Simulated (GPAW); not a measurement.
## BN in line between two Pb chains: relaxation, then transmission at several levels

Aim: the conductance of BN in line between two Pb chains after relaxation, and whether geometry, basis or functional moves it most.

Main program and level: GPAW 26.7.0; GPAW LCAO, PAW setups; relaxation of the junction within the symmetry of its start, lead ends held, in the first sound run; inputs show where later runs differ.

### Step 1. The structure

The cell holds 14 atoms: 12 Pb, 1 B and 1 N. Cell: a = 9.000 Å, b = 9.000 Å, c = 37.425 Å, α = 90.0°, β = 90.0°, γ = 90.0°. Regions: left lead, 6 atoms (6 Pb); channel, 2 atoms (1 B and 1 N); right lead, 6 atoms (6 Pb). Vacuum lies along a and b. The structure is stacked along c, and the current runs across the ab planes.

As a file:

```cif
data_structure
_symmetry_space_group_name_H-M 'P 1'
_symmetry_Int_Tables_number 1
_cell_length_a 9.0000
_cell_length_b 9.0000
_cell_length_c 37.4250
_cell_angle_alpha 90.000
_cell_angle_beta 90.000
_cell_angle_gamma 90.000
_cell_volume 3031.43
loop_
_atom_site_label
_atom_site_type_symbol
_atom_site_fract_x
_atom_site_fract_y
_atom_site_fract_z
_atom_site_occupancy
Pb1 Pb 0.50000 0.50000 0.03874 1
Pb2 Pb 0.50000 0.50000 0.11623 1
Pb3 Pb 0.50000 0.50000 0.19372 1
Pb4 Pb 0.50000 0.50000 0.27121 1
Pb5 Pb 0.50000 0.50000 0.34870 1
Pb6 Pb 0.50000 0.50000 0.42619 1
B7 B 0.50000 0.50000 0.48494 1
N8 N 0.50000 0.50000 0.51914 1
Pb9 Pb 0.50000 0.50000 0.57381 1
Pb10 Pb 0.50000 0.50000 0.65130 1
Pb11 Pb 0.50000 0.50000 0.72879 1
Pb12 Pb 0.50000 0.50000 0.80628 1
Pb13 Pb 0.50000 0.50000 0.88377 1
Pb14 Pb 0.50000 0.50000 0.96126 1
```

### Step 2. Relaxing the atoms

Transmission follows bond lengths closely, so the atoms between the held lead ends are relaxed first, within whatever symmetry the start has.

run.py reads:

```python
import json
from ase import Atoms
from ase.constraints import FixAtoms
from ase.optimize import BFGS
from gpaw import GPAW, FermiDirac

device = Atoms(
    ['Pb', 'Pb', 'Pb', 'Pb', 'Pb', 'Pb', 'B', 'N', 'Pb', 'Pb', 'Pb', 'Pb', 'Pb', 'Pb'],
    positions=[
        [4.50000, 4.50000, 1.45000],
        [4.50000, 4.50000, 4.35000],
        [4.50000, 4.50000, 7.25000],
        [4.50000, 4.50000, 10.15000],
        [4.50000, 4.50000, 13.05000],
        [4.50000, 4.50000, 15.95000],
        [4.50000, 4.50000, 18.14890],
        [4.50000, 4.50000, 19.42890],
        [4.50000, 4.50000, 21.47500],
        [4.50000, 4.50000, 24.37500],
        [4.50000, 4.50000, 27.27500],
        [4.50000, 4.50000, 30.17500],
        [4.50000, 4.50000, 33.07500],
        [4.50000, 4.50000, 35.97500]],
    cell=[[9.0, 0.0, 0.0], [0.0, 9.0, 0.0], [0.0, 0.0, 37.425]],
    pbc=True)

device.set_constraint(FixAtoms([0, 1, 2, 3, 4, 9, 10, 11, 12, 13]))
device.calc = GPAW(mode='lcao', basis='dzp', xc='PBE', h=0.18,
                   kpts={'size': (1, 1, 2), 'gamma': True},
                   symmetry={'tolerance': 1e-3, 'extra_ids': [1, 1, 1, 1, 1, 0, 0, 0, 0, 1, 1, 1, 1, 1]},
                   occupations=FermiDirac(0.1), maxiter=250,
                   mixer=dict(beta=0.1, nmaxold=8, weight=100.0),
                   convergence=dict(density=0.0001), txt='relax.txt')
path = []
opt = BFGS(device, maxstep=0.15)
opt.attach(lambda: path.append((device.get_potential_energy(), device.positions.tolist(), device.get_forces().tolist())))
relaxed = bool(opt.run(fmax=0.05, steps=50))
json.dump(dict(relaxed=relaxed, path=path, positions=device.positions.tolist(), moments=device.get_magnetic_moments().tolist(),
               forces=device.get_forces(apply_constraint=False).tolist()), open('result.json', 'w'))
```

Started as:

```console
> OMP_NUM_THREADS=1 OPENBLAS_NUM_THREADS=1 python run.py
```

Log:

```text
Step          Energy          fmax
BFGS:    0      -36.601096        1.203236
BFGS:    1      -36.635008        0.862044
BFGS:    2      -36.674141        0.479046
BFGS:    3      -36.678245        0.280340
BFGS:    4      -36.680592        0.262773
BFGS:    5      -36.471066        2.446339
BFGS:    6      -36.684430        0.329007
BFGS:    7      -36.685309        0.294398
BFGS:    8      -36.375938        3.630518
BFGS:    9      -36.687024        0.323168
BFGS:   10      -36.688090        0.218727
BFGS:   11      -36.684444        0.581289
BFGS:   12      -36.688161        0.082598
BFGS:   13      -36.688382        0.088251
BFGS:   14      -36.688226        0.197802
BFGS:   15      -36.688671        0.265671
[...]
BFGS:   19      -36.690656        0.217844
BFGS:   20      -36.689506        0.448787
BFGS:   21      -36.691706        0.280268
BFGS:   22      -36.692331        0.135637
BFGS:   23      -36.692694        0.151126
BFGS:   24      -36.693531        0.082648
BFGS:   25      -36.693945        0.070337
BFGS:   26      -36.693906        0.038256
```

Wall time 19 min (1 thread of Intel Xeon Platinum 8488C (Sapphire Rapids), shared host); peak memory 1.6 GiB.

The steps of the relaxation (22 of 27):

```csv
step,energy less that of the first step (eV),largest force (eV/Å)
1,0.0000,1.2032
2,-0.0353,0.8620
3,-0.0764,0.4790
5,-0.0837,0.2628
6,0.1227,2.4463
7,-0.0878,0.3290
8,-0.0886,0.2944
10,-0.0900,0.3232
11,-0.0912,0.2187
12,-0.0875,0.5813
13,-0.0912,0.0826
15,-0.0915,0.1978
16,-0.0920,0.2657
17,-0.0905,0.5724
18,-0.0929,0.1795
20,-0.0942,0.2178
21,-0.0937,0.4488
22,-0.0955,0.2803
23,-0.0957,0.1356
25,-0.0969,0.0826
26,-0.0971,0.0703
27,-0.0968,0.0383
```

The atoms that moved most (Å):

| atom | dx | dy | dz | length |
| --- | --- | --- | --- | --- |
| Pb6 | 0.000 | 0.000 | -0.118 | 0.118 |
| B7 | 0.000 | 0.000 | -0.095 | 0.095 |
| N8 | 0.000 | 0.000 | -0.083 | 0.083 |

The relaxation lowered the energy of the cell by 0.0968 eV (energies extrapolated to zero smearing; the optimiser's log prints free energies). The largest force left on a free atom is 0.038 eV/Å.

### Step 3. Double-zeta polarised basis

Localised orbitals split the wire into layers that couple to their neighbours alone, which is what the Green's function method needs; double zeta with polarisation is the usual level for numbers.

This step: GPAW LCAO, PAW setups; Landauer transmission from Green's functions with principal layers (ASE), zero bias (GPAW 26.7.0).

run.py reads:

```python
import json
import numpy as np
from ase import Atoms
from ase.transport.calculators import TransportCalculator
from gpaw import GPAW, FermiDirac
from gpaw.lcao.tools import get_lcao_hamiltonian
from scipy.linalg import eigh

# The junction with lead layers at both ends, along the third cell vector
device = Atoms(
    ['Pb', 'Pb', 'Pb', 'Pb', 'Pb', 'Pb', 'B', 'N', 'Pb', 'Pb', 'Pb', 'Pb', 'Pb', 'Pb'],
    positions=[
        [4.50000, 4.50000, 1.45000],
        [4.50000, 4.50000, 4.35000],
        [4.50000, 4.50000, 7.25000],
        [4.50000, 4.50000, 10.15000],
        [4.50000, 4.50000, 13.05000],
        [4.50000, 4.50000, 15.83233],
        [4.50000, 4.50000, 18.05373],
        [4.50000, 4.50000, 19.34584],
        [4.50000, 4.50000, 21.47303],
        [4.50000, 4.50000, 24.37500],
        [4.50000, 4.50000, 27.27500],
        [4.50000, 4.50000, 30.17500],
        [4.50000, 4.50000, 33.07500],
        [4.50000, 4.50000, 35.97500]],
    cell=[[9.0, 0.0, 0.0], [0.0, 9.0, 0.0], [0.0, 0.0, 37.425]],
    pbc=True)

# One principal layer of the lead: the first 3 atoms of the device
lead = Atoms(
    ['Pb', 'Pb', 'Pb'],
    positions=[
        [4.50000, 4.50000, 1.45000],
        [4.50000, 4.50000, 4.35000],
        [4.50000, 4.50000, 7.25000]],
    cell=[[9.0, 0.0, 0.0], [0.0, 9.0, 0.0], [0.0, 0.0, 8.7]],
    pbc=True)

settings = dict(mode='lcao', basis='dzp', xc='PBE', h=0.18,
                occupations=FermiDirac(0.1), maxiter=250,
                mixer=dict(beta=0.1, nmaxold=8, weight=100.0),
                convergence=dict(density=0.0001))
energies = np.arange(-2, 2 + 1e-9, 0.025)
eta = 0.0001
n1, n2 = 1, 1
# k and -k transmit alike, so half of the mesh across the current serves
mesh = [(i, j) for i in range(n1) for j in range(n2) if (i, j) <= (-i % n1, -j % n2)]
weights = np.array([1 if (i, j) == (-i % n1, -j % n2) else 2 for i, j in mesh]) / (n1 * n2)


def ground_state(atoms, size, txt):
    atoms.calc = GPAW(kpts={'size': size, 'gamma': True}, symmetry={'tolerance': 1e-3}, txt=txt, **settings)
    atoms.get_potential_energy()
    return atoms.calc.get_fermi_level()


def blocks(atoms, fermi, points, nz, cells):
    """H - E_F S and S between cell 0 and the cells above it, at each point across the current."""
    kz = np.arange(nz) / nz
    calc = atoms.calc.fixed_density(kpts=[(*k, z) for k in points for z in kz], symmetry='off', txt=None)
    H, S = get_lcao_hamiltonian(calc)
    H = (H - fermi * S).reshape(len(H), len(points), nz, *S.shape[1:])
    S = S.reshape(H.shape[1:])
    phases = [np.exp(-2j * np.pi * kz * R) / nz for R in cells]
    return [(np.einsum('skzij,z->ksij', H, p), np.einsum('kzij,z->kij', S, p)) for p in phases]


def pair(a, b):
    return np.block([[a, b], [b.T.conj(), a]])


def count_channels(h, s, cells, nk=240):
    """Half the number of times that the lead's bands cross each energy, unfolded to its shortest repeat."""
    b = len(h) // cells
    bands = []
    for k in (np.arange(nk + 1) + 0.5) / nk:
        hk, sk = h[:b, :b].copy(), s[:b, :b].copy()
        for R in range(1, cells):
            phase, block = np.exp(2j * np.pi * k * R), slice(R * b, (R + 1) * b)
            hk += h[:b, block] * phase + (h[:b, block] * phase).T.conj()
            sk += s[:b, block] * phase + (s[:b, block] * phase).T.conj()
        w, u = eigh(sk)
        x = u[:, w > 1e-5] / w[w > 1e-5]**0.5  # drop near-dependent combinations
        bands.append(np.r_[eigh(x.T.conj() @ hk @ x, eigvals_only=True), [1e9] * (w <= 1e-5).sum()])
    below = np.array(bands)[:, :, None] < energies
    return (below[1:] != below[:-1]).sum((0, 1)) / 2


fermi_lead = ground_state(lead, (1, 1, 13), 'lead.txt')
fermi_device = ground_state(device, (1, 1, 2), 'device.txt')
T, channels, eigen, tail, misfit, shifts = [], [], [], 0.0, 0.0, []
for first in range(0, len(mesh), 566):
    points = [(i / n1, j / n2) for i, j in mesh[first:first + 566]]
    (H0k, S0k), (H1k, S1k), (H2k, _) = blocks(lead, fermi_lead, points, 5, range(3))
    [(Hk, Sk)] = blocks(device, fermi_device, points, 2, [0])
    tail = max(tail, abs(H2k).max())
    for H0, S0, H1, S1, H, S in zip(H0k, S0k, H1k, S1k, Hk, Sk):
        n = len(S0)
        # Shift the lead onto the potential of the device's first layer
        shift = ((H[:, 0, 0] - H0[:, 0, 0]) / S0[0, 0]).real.mean()
        shifts.append(shift)
        misfit = max(misfit, abs(H[:, :n, :n] - H0 - shift * S0).max())
        Tk, Ck, Ek = [], [], []
        for s in range(len(H)):
            t = s % len(H0)  # a lead without moments serves both spins
            h1, s1 = pair(H0[t] + shift * S0, H1[t] + shift * S1), pair(S0, S1)
            leads = dict(h1=h1, s1=s1, energies=energies, eta=eta, eta1=eta, eta2=eta)
            calc = TransportCalculator(h=H[s], s=S, eigenchannels=3, **leads)
            Tk.append(calc.get_transmission())
            Ek.append(np.sort(calc.eigenchannels_ne, axis=0)[::-1])
            Ck.append(count_channels(h1, s1, 6))
        T.append(Tk)
        channels.append(Ck)
        eigen.append(Ek)
T, channels = np.array(T), np.array(channels)
mean, open_channels = np.einsum('kse,k->se', T, weights), np.einsum('kse,k->se', channels, weights)

print(f'basis functions: device {len(S)}, principal layer {n}')
print(f'Fermi level: lead {fermi_lead:.4f} eV, device {fermi_device:.4f} eV; lead shifted by {np.mean(shifts):.4f} eV')
print(f'largest coupling past the next layer {tail:.2e} eV, largest misfit of the first layer {misfit:.3f} eV')
print('  E-E_F (eV)   ' + 'T (one spin)  channels')
for e, t, c in zip(energies, mean.T, open_channels.T):
    print(f'{e:10.3f}  ', *[f'{x:11.4e}' for x in t], *[f'{x:9.4f}' for x in c])

kT = 8.617333e-5 * 300
fine = np.linspace(energies[0], energies[-1], 4001)
both = np.exp(np.interp(fine, energies, np.log(np.maximum(mean.sum(0) * 2 / len(mean), 1e-30))))
fermi = lambda mu: 1 / (1 + np.exp(np.clip((fine - mu) / kT, -200, 200)))
slope = fermi(0) * (1 - fermi(0)) / kT
G = np.trapezoid(both * slope, fine) / 2
seebeck = -np.trapezoid(both * slope * fine, fine) / (2 * G * 300) * 1e6
print(f'conductance at 300 K: {G:.5g} G0 a cell; thermopower {seebeck:.4g} uV/K')
bias = [0.1, 0.2, 0.5, 1.0, 1.5, 2.0]
current = [38.74 * np.trapezoid(both * (fermi(V / 2) - fermi(-V / 2)), fine) for V in bias]
for V, I in zip(bias, current):
    print(f'current from the zero-bias T(E) at {V} V: {I:.5g} uA')
zero = abs(energies).argmin()
json.dump(dict(energies=energies.tolist(), T=mean.tolist(), channels=open_channels.tolist(), G=G, seebeck=seebeck,
               bias=bias, current=current, tail=tail, misfit=misfit, shift=np.mean(shifts), n_device=len(S), n_lead=n,
               fermi=[fermi_lead, fermi_device], energy=device.get_potential_energy(),
               moments=device.get_magnetic_moments().tolist(), mesh=mesh, weights=weights.tolist(),
               T_k=T[:, :, zero].tolist(), eigen=np.array(eigen[0]).tolist()), open('result.json', 'w'))
```

Log:

```text
basis functions: device 302, principal layer 69
Fermi level: lead -2.5491 eV, device -2.6074 eV; lead shifted by -0.0047 eV
largest coupling past the next layer 2.76e-08 eV, largest misfit of the first layer 0.061 eV
  E-E_F (eV)   T (one spin)  channels
    -2.000    4.8352e-02    1.0000
    -1.975    4.9562e-02    1.0000
    -1.950    5.0707e-02    1.0000
    -1.925    5.1791e-02    1.0000
    -1.900    5.2820e-02    1.0000
    -1.875    5.3800e-02    1.0000
    -1.850    5.4734e-02    1.0000
    -1.825    5.5626e-02    1.0000
    -1.800    5.6480e-02    1.0000
    -1.775    5.7298e-02    1.0000
    -1.750    5.8084e-02    1.0000
    -1.725    5.8840e-02    1.0000
    -1.700    5.9567e-02    1.0000
    -1.675    6.0268e-02    1.0000
    -1.650    6.0945e-02    1.0000
    -1.625    6.1599e-02    1.0000
[...]
1.825    9.7250e-01    3.0000
     1.850    9.7222e-01    3.0000
     1.875    9.7108e-01    3.0000
     1.900    9.6901e-01    3.0000
     1.925    9.6597e-01    3.0000
     1.950    9.6193e-01    3.0000
     1.975    9.5684e-01    3.0000
     2.000    9.5068e-01    3.0000
conductance at 300 K: 1.1686 G0 a cell; thermopower 0.3435 uV/K
current from the zero-bias T(E) at 0.1 V: 9.0358 uA
current from the zero-bias T(E) at 0.2 V: 17.961 uA
current from the zero-bias T(E) at 0.5 V: 43.151 uA
current from the zero-bias T(E) at 1.0 V: 78.179 uA
current from the zero-bias T(E) at 1.5 V: 103.33 uA
current from the zero-bias T(E) at 2.0 V: 121.49 uA
```

Wall time 2.1 min (1 thread); peak memory 1.8 GiB.

This step gave:

- conductance: 1.169 G₀
- largest coupling past the next principal layer: 2.76e-8 eV
- largest misfit of the first principal layer: 0.06099 eV
- shift that aligns the lead: -0.004655 eV
- basis functions of the junction: 302
- basis functions of a principal layer: 69
- transmission at the Fermi level (one spin): 1.175
- open channels of the lead at the Fermi level (one spin): 3

One spin. Table of transmission, zone mean by energy, zero at the Fermi level:

```
energy (eV)  transmission, zone mean
     -2.000                   0.0484
     -1.900                   0.0528
     -1.800                   0.0565
     -1.700                   0.0596
     -1.600                   0.0622
     -1.500                   0.0646
     -1.400                   0.0667
     -1.300                   0.0685
     -1.200                   0.0702
     -1.100                   0.0717
     -1.000                   0.0730
     -0.900                   0.0741
     -0.800                   0.0752
     -0.700                   0.0785
     -0.600                    0.575
     -0.500                    0.719
     -0.400                    0.794
     -0.300                    0.918
     -0.200                     1.06
     -0.100                     1.15
     -0.025                     1.18
      0.000                     1.18
      0.100                     1.14
      0.200                     1.08
      0.300                     1.01
      0.400                    0.955
      0.500                    0.914
      0.600                    0.887
      0.700                    0.871
      0.800                    0.863
      0.900                    0.860
      1.000                    0.861
      1.100                    0.866
      1.200                    0.875
      1.300                    0.889
      1.400                    0.906
      1.500                    0.926
      1.600                    0.946
      1.700                    0.963
      1.800                    0.972
      1.900                    0.969
      2.000                    0.951
```

Crossings of the lead's bands, unfolded to its shortest repeat. The open channels, zone mean by energy, zero at the Fermi level:

```
energy (eV)  open channels, zone mean
     -2.000                         1
     -1.900                         1
     -1.800                         1
     -1.700                         1
     -1.600                         1
     -1.500                         1
     -1.400                         1
     -1.300                         1
     -1.200                         1
     -1.100                         1
     -1.000                         1
     -0.900                         1
     -0.800                         1
     -0.700                         3
     -0.600                         3
     -0.500                         3
     -0.400                         3
     -0.300                         3
     -0.200                         3
     -0.100                         3
      0.000                         3
      0.100                         3
      0.200                         3
      0.300                         3
      0.400                         3
      0.500                         3
      0.600                         3
      0.700                         3
      0.800                         3
      0.900                         3
      1.000                         3
      1.100                         3
      1.200                         3
      1.300                         3
      1.400                         3
      1.500                         3
      1.600                         3
      1.700                         3
      1.800                         3
      1.900                         3
      2.000                         3
```

Not self-consistent under bias; the bias window is split evenly. Table of current through one cell, from the zero-bias transmission by bias:

| bias (V) | current through one cell, from the zero-bias transmission (μA) |
| --- | --- |
| 0.100 | 9.04 |
| 0.200 | 18.0 |
| 0.500 | 43.2 |
| 1.000 | 78.2 |
| 1.500 | 103 |
| 2.000 | 121 |

Transmission of the three most open eigenchannels against energy, zero at the Fermi level:

```csv
energy (eV),channel 1,channel 2,channel 3
-2.000,0.0484,0,0
-1.900,0.0528,0,0
-1.800,0.0565,0,0
-1.700,0.0596,0,0
-1.600,0.0622,0,0
-1.500,0.0646,0,0
-1.400,0.0667,0,0
-1.300,0.0685,0,0
-1.200,0.0702,0,0
-1.100,0.0717,0,0
-1.000,0.0730,0,0
-0.900,0.0741,0,0
-0.800,0.0752,0,0
-0.700,0.0760,0.00123,0.00123
-0.600,0.249,0.249,0.0768
-0.500,0.321,0.321,0.0774
-0.400,0.358,0.358,0.0779
-0.300,0.420,0.420,0.0783
-0.200,0.489,0.489,0.0787
-0.100,0.536,0.536,0.0790
0.000,0.548,0.548,0.0793
0.100,0.531,0.531,0.0795
0.200,0.499,0.499,0.0797
0.300,0.466,0.466,0.0800
0.400,0.437,0.437,0.0802
0.500,0.417,0.417,0.0805
0.600,0.403,0.403,0.0809
0.700,0.395,0.395,0.0814
0.800,0.390,0.390,0.0819
0.900,0.389,0.389,0.0825
1.000,0.389,0.389,0.0831
1.100,0.391,0.391,0.0839
1.200,0.395,0.395,0.0848
1.300,0.402,0.402,0.0858
1.400,0.410,0.410,0.0868
1.500,0.419,0.419,0.0880
1.600,0.429,0.429,0.0892
1.700,0.436,0.436,0.0906
1.800,0.440,0.440,0.0920
1.900,0.438,0.438,0.0935
2.000,0.428,0.428,0.0950
```

Couplings past the next layer reach 2.8e-8 eV, small enough to drop; the matrix elements of the cell's first layer differ from the bulk lead's by up to 0.061 eV. That layer keeps its own values in the calculation, and only beyond it is the lead taken as perfect. The Fermi levels of lead and junction count from different zeros of potential, one for each periodic cell; with both set to zero, the small remaining shift is what aligns them. Without spin-orbit coupling, which is large for these atoms, channel counts and T are those of the scalar-relativistic bands. By hand: G = 1.169 × 77.48 μS = 90.5 μS, a resistance of 11.0 kΩ; at 0.1 V a linear junction would pass 9.05 μA, and the integral over the bias window gives 9.04 μA.

[end of part 1 of 3]

[Logs are printed without paths, hosts, clocks, repeated set-up lines and the standing remarks that a program may print on its own settings, such as how far it seeks lower states.]

[Hosts, paths, dates, database ids (printed as entryN), source tags and the programs' standing remarks are cut or masked in the printed files.]
